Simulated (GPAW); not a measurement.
Records of electronic-structure calculations.

**A Ta chain with an O atom bridging one bond: converging a transmission**

The cell holds 15 atoms: 14 Ta and 1 O. Its edges and angles: a = 9.000 Å, b = 9.000 Å, c = 33.800 Å, α = 90.0°, β = 90.0°, γ = 90.0°. Regions: left lead, 7 atoms (7 Ta); channel, 1 atom (1 O); right lead, 7 atoms (7 Ta). Vacuum lies along a and b. The structure is stacked along c, and the current runs across the ab planes.

| Quantity | Value |
| --- | --- |
| method | GPAW LCAO, PAW setups; Landauer transmission from Green's functions with principal layers (ASE), zero bias (and 1 further level or step) |
| program | GPAW 26.7.0 |
| settings of one run | DZP basis, PBE, grid spacing 0.18 Å, smearing width 0.1 eV, energies (-3, 3, 0.075) eV, broadening 0.0001 eV, 1×1×3 SCF mesh, 10 k-points along the leads, period 12 Å, temperature 300 K, bias (0.1, 0.2, 0.5, 1, 1.5, 2) V |
| cost | 17 runs, 70 min in all on 2 threads of Intel Xeon 6975P-C (Granite Rapids), shared host (the runs of this entry) |
| notes | The geometry was built from estimated bond lengths and not relaxed, so the numbers describe this model structure. The run had no spin polarisation, so a magnetic state, which chains and small molecules with open shells often have, wasn’t tested. Spin-orbit coupling is left out, which matters for the heavy atoms here. The currents use the zero-bias T(E) throughout, which holds only while the bias is small against the distance to the nearest feature. |
| conductance at the base settings | 4.41 G₀ |
| range over the periods in a principal layer (3 to 6) | 4.41 to 4.60 G₀ |
| range over the lead periods between scatterer and principal layer (0 to 6) | 4.38 to 4.41 G₀ |
| range over the k-points along the lead (2 to 30) | 4.40 to 4.44 G₀ |
| range over the width of the vacuum box (5 to 13 Å) | 3.46 to 4.42 G₀ |

At the base settings the conductance, averaged at 300 K, is 4.41 G₀. In the periods in a principal layer, 4 already gives the conductance within 3 % of the finest value tried; currents at finite bias may need more.

[Hosts, paths, dates, database ids (printed as entryN), source tags and the programs' standing remarks are cut or masked in the printed files.]
